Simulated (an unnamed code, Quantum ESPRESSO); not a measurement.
# Mode couplings of AlIr in the L11 ordering in a second program, part 5 of 6

Each step names its level of theory.

So far, highest frequency, solved or plainly interpolated (cm⁻¹): step 4 (phonons and couplings with ph.x: Methfessel–Paxton smearing …) 370; step 6 (cutoff 408.171 eV) 370. The relaxed cell has a = 2.804, c = 12.047 Å (conventional setting).

The structure was built from a prototype and need not be the compound's stable phase.

## Step 7: Electron–phonon run: Methfessel–Paxton smearing of 0.2 eV

The cheapest meshes give a first estimate and the cost of a run.

This step: DFT LDA, scalar-relativistic, plane waves, PAW (unnamed code).

The input, input.yaml:

```yaml
crystal:
  lattice:
    - [3.6402521571, 1.6574720838, 1.6574720838]
    - [1.6574720838, 3.6402521571, 1.6574720838]
    - [1.6574720838, 1.6574720838, 3.6402521571]
  atoms:
    - { symbol: Al, position: [0.0, 0.0, 0.0] }
    - { symbol: Ir, position: [0.5, 0.5, 0.5] }
kpoints:
  mp_grid: { grid: [6, 6, 6] }
hamiltonian:
  xc: lda
scf:
  occupations: { method: methfessel_paxton, width: 0.2 }
output:
  eigenvalues: true
phonons:
  method: dfpt
  qmesh: [2, 2, 2]
  temperatures: { t_max: 1000, t_step: 50 }
  qpath:
    path:
      - [[0.0, 0.0, 0.0], [0.5, 0.5, 0.5], [0.80624333, 0.19375667, 0.5]]
      - [[0.5, -0.19375667, 0.19375667], [0.5, 0.0, 0.0], [0.0, 0.0, 0.0], [0.34687833, -0.34687833, 0.0]]
      - [[0.65312167, 0.0, 0.34687833], [0.5, 0.0, 0.5], [0.0, 0.0, 0.0]]
    npoints: 10
  electrical_resistivity:
    mesh: [12, 12, 12]
    temperatures: [20.0, 50.0, 77.0, 100.0, 150.0, 200.0, 300.0, 400.0, 600.0, 800.0]
  electron_occupations: "off"
```

The run is started by

```bash
dft run input.yaml --threads 4 --pin off --max-ram 8192MiB --backend cpu --events-out ev --progress --plain --runs-dir out
```

Numbers of over 12 decimals in the logs are rounded to 6 here.

What it wrote:

```text
[...]
Crystal: 2 atoms, lattice volume = 27.344 Å³
Basis set: ecut = 420 eV, 541 PW (Γ), exchange–correlation on 60×60×60 points (8 copies of the dense FFT grid, shifted against one another)
Bands: 14, of which v1, the nominal top of the filled ones, is band 10 counted from 1 (9 counted from 0)
Symmetry: 12 space group operations
k-points: 32 of 216
[...]
SCF iter   1: F=—  HF=-12177.486520 eV  |F-HF|=—  |Δ(HF+E_count)|=         —  Δρ=8.00e-3  dr2=2.39e-2  ethr=1.77e-3  ⟨swp⟩=4.3  Hψ=2117  notcnv=0
[...]
SCF iter   8: F=-12177.482274 eV  HF=-12177.482274 eV  |F-HF|=1.82e-12  |Δ(HF+E_count)|=  1.82e-11  S|Δr|=    0.00e0  Δρ=6.53e-8  dr2=7.16e-13  ethr=1.00e-12  ⟨swp⟩=4.1  Hψ=1907  notcnv=0
SCF 1 converged in 8 iterations: F = -12177.482274 eV  dr2 = 7.16e-13
[...]
iter 1 solved again at ethr=1.02e-8 eV; its pass at ethr=3.10e-3 eV (dr2=2.04e-6 eV) is discarded
SCF iter   1: F=—  HF=-12177.482274 eV  |F-HF|=—  |Δ(HF+E_count)|=         —  Δρ=1.86e-7  dr2=7.25e-12  ethr=1.02e-8  ⟨swp⟩=3.1  Hψ=3408  notcnv=0
eigensolver tolerance schedule: the retry pair's looser diagonalisation over-reported the residual by 281049.11 of it (diagonalisation noise at 12.08 of the residual, at the tolerance the schedule requests for it); recorded, not acted on — ethr = c·dr2/N_el stays at c = 1.0e-1
[...]
SCF iter   2: F=-12177.482274 eV  HF=-12177.482274 eV  |F-HF|=3.64e-12  |Δ(HF+E_count)|=   1.97e-9  S|Δr|=    0.00e0  Δρ=9.95e-8  dr2=2.85e-12  ethr=1.00e-12  ⟨swp⟩=6.0  Hψ=1951  notcnv=0
SCF 2 converged in 2 iterations: F = -12177.482274 eV  dr2 = 2.85e-12
phonons: the bands overlap, so this run is a metal and interpolates without the dipole-dipole term. If the crystal is really an insulator or semiconductor, its LO-TO splitting is missing
NSCF: frozen V_eff on 32 k-points
[...]
DFPT response loops at q = (0, 0, 0) (fractional): preconditioner auto → Kerker (q_TF=auto, 2.590 Å⁻¹) (partly filled bands, converged f_vac=0.000); β = 1.00, the filter's whole step (`scf.mixing.beta` (0.50) is not read by the response loops under this deck's `scf.mixing.preconditioner`; to damp them name `kerker` or `kerker_dos`, under which they read `scf.mixing.beta`, and type it under 1.00, their step now; both keys bind the ground state too); Broyden in place of MSR1
[...]
SCF iter   1: F=—  HF=-12177.486520 eV  |F-HF|=—  |Δ(HF+E_count)|=         —  Δρ=8.00e-3  dr2=2.39e-2  ethr=1.77e-3  ⟨swp⟩=4.3  Hψ=2117  notcnv=0
[...]
SCF iter   8: F=-12177.482274 eV  HF=-12177.482274 eV  |F-HF|=0.00e0  |Δ(HF+E_count)|=  1.82e-11  S|Δr|=    0.00e0  Δρ=6.59e-8  dr2=7.49e-13  ethr=1.00e-12  ⟨swp⟩=1.6  Hψ=1150  notcnv=0
SCF 3 converged in 8 iterations: F = -12177.482274 eV  dr2 = 7.49e-13
[...]
SCF converged after 8 iterations
Stability not checked: this state was not tested for a lower state beside it, because cold or Methfessel-Paxton smearing, or corrected tetrahedra, fill the levels in a way that the test cannot read (fill_not_monotonic; see scf.lower_state_search)
Free energy (F): -12177.482274 eV
[...]
Internal energy: -12177.480106 eV  (E = F + TS)
E sigma→0 (E₀):  -12177.481732 eV
Entropy (-TS):   -0.002168 eV (-1.084 meV/atom)
Fermi energy:    17.526183 eV
Step filling:    the computed levels leave a gap of 0.0023 eV = 0.0 smearing widths at the electron count; against every level under it full and every level over it empty, smearing changes F+E_penalty+E_count by -3.634 meV and its σ→0 estimate by -3.092 meV
[...]
--- Band table (eV; the first three rows and the last of 32) ---
  k-point 0: bands = [... 6 lower, 14.7358, 14.7358, 16.0652, 16.7419, 16.7419, 22.3444, 30.0478, 30.0478]
  k-point 1: bands = [... 6 lower, 14.0543, 14.4069, 15.5089, 16.4526, 18.6197, 22.6740, 25.9679, 28.9882]
  k-point 2: bands = [... 6 lower, 13.2136, 14.7293, 15.8951, 17.4713, 19.2297, 22.2210, 23.8934, 27.4541]
  k-point 31: bands = [... 6 lower, 13.9187, 14.7274, 14.7274, 16.9163, 16.9163, 25.8802, 29.7116, 29.7116]
--- Phonons (Γ-DFPT): 2 representative perturbations + reference (Σ response iterations 8) ---
  ASR residual: 2.342e-5 → 0.000e0 eV/Å²; symmetrization residual: 1.647e-7 eV/Å²
  ASR residual per site (eV/Å²): 7.63e-6 2.34e-5
  Γ frequencies (cm⁻¹): 0.00 0.00 0.00 191.03 191.03 346.06
--- Phonons (arbitrary-q DFPT): 4 irreducible q on the 2×2×2 mesh ---
  q = [0.0000, 0.0000, 0.0000] (star 1, of the zone-centre solve; hermiticity 5.89e-8, symmetrization 2.94e-13): -0.00 0.00 0.00 191.03 191.03 346.06
  q = [0.0000, 0.0000, -0.5000] (star 3, 4 solved perturbations in 360 linear systems a pass and spin channel, the states on 112 of 216 k-point pairs; hermiticity 6.31e-10, symmetrization 2.38e-13): 98.99 110.79 172.68 254.63 343.53 352.45
[...]
q = [-0.5000, -0.5000, -0.5000] (star 1, 2 solved perturbations on 68 of 216 k-point pairs; hermiticity 3.87e-13, symmetrization 1.48e-13): 44.44 44.44 133.50 196.75 196.75 368.89
  sum rule: each row above includes the acoustic sum rule's correction from the zone centre's row sums; it moved no ω² by more than (0.30 cm⁻¹)²
  mesh force constants: q→R imaginary residual 2.49e-17; ASR residual 2.342e-5 → 0.000e0 eV/Å²; symmetrization residual 5.329e-15 eV/Å²
  interpolated dispersion: 73 rows × 6 modes
  density of states and harmonic sums: on the 26×26×26 q-mesh, interpolated from the force constants of a 2×2×2 supercell (no non-analytic term)
  largest difference from the sums on the solved wave vectors: F 6.51e-2 eV, S 9.74e-5 and C_V 3.23e-5 eV/K
  zero-point energy: 0.075059 eV/cell   skipped modes (ω ≤ 0): 3   left out of the sums: 2.84e-5 of the cell's modes: C_V's classical limit lies that fraction below 3 k_B per atom; for a crystal, a wire or a layer, F and S can be off by more, and a phonons.interpolated_qmesh denser along its periods is the remedy for the sampling
--- Electrical resistivity: potentials and phonons of a 2×2×2 supercell ---
  scattering by harmonic phonons alone, with no dipole-dipole term; scattering by other electrons, impurities, surfaces and spin disorder is left out, and so is spin–orbit coupling
  the resistivity is that of a variational response, whose dependence on the energy is improved iteratively
  at the Fermi level of each mesh (of a tensor a third of its trace):
           mesh   spin    states/(eV spin)  plasma energy (eV)         λ      λ_tr    ħω_log (meV)
       12×12×12                     0.5037              7.3338    0.5487    0.5985          15.419
          6×6×6                     0.5308              7.5376    0.5919    0.6630          15.228
          3×3×3                     0.6413              8.0813    0.8459    1.0533          14.828
  resistivity on the deck's mesh, µΩ·cm:
     T (K)       trace/3  mesh converged            xx            yy            zz    lowest order   relaxation time
     20.00     1.9971e-2              no     1.9971e-2     1.9971e-2     1.9971e-2       4.7963e-2         2.4778e-2
     50.00     7.8174e-1              no     7.8174e-1     7.8174e-1     7.8174e-1       9.9856e-1         7.4713e-1
     77.00      2.1359e0              no      2.1359e0      2.1359e0      2.1359e0        2.3572e0          1.9246e0
    100.00      3.3804e0              no      3.3804e0      3.3804e0      3.3804e0        3.5833e0          3.0126e0
    150.00      6.0716e0              no      6.0716e0      6.0716e0      6.0716e0        6.2586e0          5.4140e0
    200.00      8.6835e0              no      8.6835e0      8.6835e0      8.6835e0        8.8781e0          7.7696e0
    300.00      1.3705e1              no      1.3705e1      1.3705e1      1.3705e1        1.3953e1          1.2307e1
    400.00      1.8556e1              no      1.8556e1      1.8556e1      1.8556e1        1.8878e1          1.6696e1
    600.00      2.8007e1              no      2.8007e1      2.8007e1      2.8007e1        2.8501e1          2.5253e1
    800.00      3.7272e1              no      3.7272e1      3.7272e1      3.7272e1        3.7959e1          3.3661e1
  mean free path at 20 K (of a tensor a third of its trace): 5453 nm by what each carries, 3803 by the Fermi surface alone
  Hall coefficient in a weak field at 20 K (a third of the trace): -7.502e-11 m³/C (as a tensor it moves by 27.3 % between the two finest meshes); by each state's relaxation time: -6.405e-11 m³/C; by a constant relaxation time: -3.723e-11 m³/C
[...]
the resistivity times a path that all electrons share, by the Fermi surface of the deck's mesh alone (a third of the trace): 7.661e-16 Ω·m²
  not converged in the mesh (λ; λ_tr; the resistivity at 20 K by 11.59 %; the resistivity at 50 K by 2.24 %; the resistivity at 77 K by 6.80 %; the resistivity at 100 K by 8.29 %; the resistivity at 150 K by 9.20 %; the resistivity at 200 K by 9.49 %; the resistivity at 300 K by 9.97 %; the resistivity at 400 K by 10.62 %; the resistivity at 600 K by 11.99 %; the resistivity at 800 K by 13.28 %): between neighbouring [...]
  vibrations of 8 cells: unjudged by the run; compare a larger repeat
  the changes of the potential over all sites missed a rigid shift's by 0.00 % (the site terms' by 0.00 %)
  between the force constants' wavevectors the phonons are obtained by Fourier interpolation alone: phonons.electron_occupations is off
```

The job ended after 44 s (4 threads of Arm Neoverse V2, shared host; peak memory 0.6 GiB).

This step gave:

```
zero point energy                                                              : 0.07506 eV/cell
share of imaginary modes in the plain interpolation between solved wavevectors : 0
highest frequency, solved or plainly interpolated                              : 368.9 cm⁻¹
Debye temperature (second moment)                                              : 422 K
resistivity at 300 K                                                           : 13.7 μΩ cm, mean of the axes
coupling constant λ                                                            : 0.5487
density of states at the Fermi level                                           : 0.5037 states/eV a spin and cell
log mean phonon energy ħω_log                                                  : 15.42 meV
transport coupling constant λ_tr                                               : 0.5985, 0.5985, 0.5985 (xx, yy, zz)
Drude plasma energy                                                            : 7.334, 7.334, 7.334 eV (xx, yy, zz)
resistivity times mean free path                                               : 7.661, 7.661, 7.661 × 10⁻¹⁶ Ω m² (xx, yy, zz)
second-moment phonon energy ħω₂                                                : 20.94 meV, from the broadened α²F curve
coupling λ by branch                                                           : 0.138, 0.149, 0.148, 0.03, 0.0667, 0.0176 (branches by rank of frequency)
```

Solved on the 2×2×2 mesh alone; all other wavevectors are interpolated. Phonon branches along the path, in cm⁻¹:

| point | branch 1 | branch 2 | branch 3 | branch 4 | branch 5 | branch 6 |
| --- | --- | --- | --- | --- | --- | --- |
| Γ | 0 | 0 | 0 | 191 | 191 | 346 |
| halfway | 34 | 34 | 97 | 194 | 194 | 357 |
| T | 44 | 44 | 134 | 197 | 197 | 369 |
| halfway | 90 | 96 | 118 | 230 | 291 | 346 |
| H2 | 97 | 122 | 146 | 296 | 330 | 333 |
| jump to H0 | 97 | 122 | 146 | 296 | 330 | 333 |
| halfway | 97 | 118 | 165 | 287 | 332 | 343 |
| L | 99 | 111 | 173 | 255 | 344 | 352 |
| halfway | 74 | 83 | 127 | 223 | 277 | 348 |
| Γ | 0 | 0 | 0 | 191 | 191 | 346 |
| halfway | 72 | 97 | 139 | 241 | 294 | 345 |
| S0 | 96 | 123 | 149 | 302 | 325 | 335 |
| jump to S2 | 96 | 123 | 149 | 302 | 325 | 335 |
| halfway | 91 | 121 | 123 | 260 | 326 | 351 |
| F | 87 | 106 | 120 | 238 | 324 | 360 |
| halfway | 69 | 76 | 120 | 218 | 284 | 343 |
| Γ | 0 | 0 | 0 | 191 | 191 | 346 |

The phonon branches as a text plot (rows in cm⁻¹; labels by their first letter):

```
    361 |  *******                                   ****
    346 |**       ***     ***********************  **    * ******
    330 |            *******    *               ***********
    315 |           *    *                   *** *         *
    300 |               * *      *          *   * *
    284 |          *   *   *                   *   *        *
    269 |         *   *     *     *        *        *
    254 |            *       ****  *         **      *       *
    238 |        *  *            *        * *         *****   *
    223 |       * **              * *    * *               **
    208 |      ***                 ***    *                  ***
    192 |*******                     *****                     **
    177 |                   ****
    161 |                ***    *              ***
    146 |               *        *          ***   **
    131 |    *****    **          *                 *    ***
    115 |   *     **************           *   **********   **
    100 |  *       *************** *      * *** ***** *****
     85 |         **             ** *      * ***     *******  *
     69 | *      *                **     ** *              *** *
     54 |      **                   **    **                 **
     38 |  ****                      *  **                     **
     23 |**                           * *                       *
      8 |*                             *
         Γ    T        H|H    L        Γ         S|S   F        Γ
```

The Eliashberg function α²F has structure finer than the step of the table below, so its rows give means over 2 meV, whole bins alone (the curve runs from 0.179 to 45.6 meV). Peaks (meV: height): α²F 12.0: 0.480, 14.8: 0.515, 40.6: 0.415; α²F tr 12.0: 0.551, 14.8: 0.741, 40.6: 0.324.

The Eliashberg function α²F by phonon energy; means over each step:

| phonon energy (meV) | α²F | α²F tr |
| --- | --- | --- |
| 2 | 8.1e-4 | 1.2e-4 |
| 4 | 0.00696 | 0.00225 |
| 6 | 0.0382 | 0.0323 |
| 8 | 0.0648 | 0.0587 |
| 10 | 0.139 | 0.147 |
| 12 | 0.303 | 0.347 |
| 14 | 0.317 | 0.411 |
| 16 | 0.222 | 0.293 |
| 18 | 0.180 | 0.247 |
| 20 | 0.130 | 0.186 |
| 22 | 0.00396 | 0.00576 |
| 24 | 0.00461 | 0.00214 |
| 26 | 0.0198 | 0.0118 |
| 28 | 0.0325 | 0.0239 |
| 30 | 0.0592 | 0.0444 |
| 32 | 0.0773 | 0.0560 |
| 34 | 0.0885 | 0.0613 |
| 36 | 0.0998 | 0.0675 |
| 38 | 0.0947 | 0.0727 |
| 40 | 0.242 | 0.188 |
| 42 | 0.261 | 0.237 |
| 44 | 0.0819 | 0.0652 |

The crystal's axes do not lie along x, y and z, so these columns mix them; the principal values at 300 K are 7.99, 16.6 and 16.6 μΩ cm. Resistivity, by row:

| T (K) | ρ_xx (μΩ cm) | ρ_yy | ρ_zz | ρ by Ziman's lowest order, mean | ρ by relaxation times, mean | within 2 % of the coarser mesh |
| --- | --- | --- | --- | --- | --- | --- |
| 20 | 0.01997 | 0.01997 | 0.01997 | 0.04796 | 0.02478 | no |
| 50 | 0.7817 | 0.7817 | 0.7817 | 0.9986 | 0.7471 | no |
| 77 | 2.136 | 2.136 | 2.136 | 2.357 | 1.925 | no |
| 100 | 3.38 | 3.38 | 3.38 | 3.583 | 3.013 | no |
| 150 | 6.072 | 6.072 | 6.072 | 6.259 | 5.414 | no |
| 200 | 8.684 | 8.684 | 8.684 | 8.878 | 7.77 | no |
| 300 | 13.7 | 13.7 | 13.7 | 13.95 | 12.31 | no |
| 400 | 18.56 | 18.56 | 18.56 | 18.88 | 16.7 | no |
| 600 | 28.01 | 28.01 | 28.01 | 28.5 | 25.25 | no |
| 800 | 37.27 | 37.27 | 37.27 | 37.96 | 33.66 | no |

Some points of the scattering mesh along the symmetry lines, up to three branches each (those of largest λ), at most 39 rows; the frequencies are those of the scattering step, which can differ from the solved and plainly interpolated ones; single rows converge slowly. Mode couplings:

| q1 | q2 | q3 | branch | ħω (meV) | λ_q | half width (meV) |
| --- | --- | --- | --- | --- | --- | --- |
| 0.1667 | 0.1667 | 0.1667 | 1 | 3.04 | 0.367 | 0.00539 |
| 0.1667 | 0.1667 | 0.1667 | 2 | 3.04 | 0.367 | 0.00539 |
| 0.1667 | 0.1667 | 0.1667 | 3 | 8.56 | 0.116 | 0.0134 |
| 0.3333 | 0.3333 | 0.3333 | 1 | 4.94 | 0.398 | 0.0154 |
| 0.3333 | 0.3333 | 0.3333 | 2 | 4.94 | 0.398 | 0.0154 |
| 0.3333 | 0.3333 | 0.3333 | 3 | 14.5 | 0.0461 | 0.0154 |
| 0.5 | 0 | 0 | 2 | 13.74 | 0.0775 | 0.0231 |
| 0.5 | 0 | 0 | 3 | 21.41 | 0.116 | 0.0838 |
| 0.5 | 0 | 0 | 5 | 42.59 | 0.0984 | 0.283 |
| 0.3333 | 0 | 0 | 1 | 10.92 | 0.105 | 0.0198 |
| 0.3333 | 0 | 0 | 3 | 18.84 | 0.217 | 0.122 |
| 0.3333 | 0 | 0 | 5 | 38.73 | 0.125 | 0.297 |
| 0.1667 | 0 | 0 | 1 | 6.62 | 0.183 | 0.0127 |
| 0.1667 | 0 | 0 | 2 | 7.56 | 0.129 | 0.0116 |
| 0.1667 | 0 | 0 | 5 | 29.33 | 0.184 | 0.251 |
| 0.3333 | 0 | 0.3333 | 1 | 9.83 | 0.23 | 0.0351 |
| 0.3333 | 0 | 0.3333 | 2 | 11.45 | 0.0555 | 0.0115 |
| 0.3333 | 0 | 0.3333 | 3 | 15.7 | 0.314 | 0.122 |
| 0.1667 | 0 | 0.1667 | 1 | 6.44 | 0.116 | 0.00765 |
| 0.1667 | 0 | 0.1667 | 3 | 12 | 0.208 | 0.0474 |
| 0.1667 | 0 | 0.1667 | 5 | 29.75 | 0.105 | 0.147 |

(Continued in part 6 of 6.)

[Logs are printed without paths, hosts, clocks, repeated set-up lines and the standing remarks that a program may print on its own settings, such as how far it seeks lower states.]

[Hosts, paths, dates, database ids (printed as entryN), source tags and the programs' standing remarks are cut or masked in the printed files.]

[This study's Quantum ESPRESSO runs used version 7.5.]
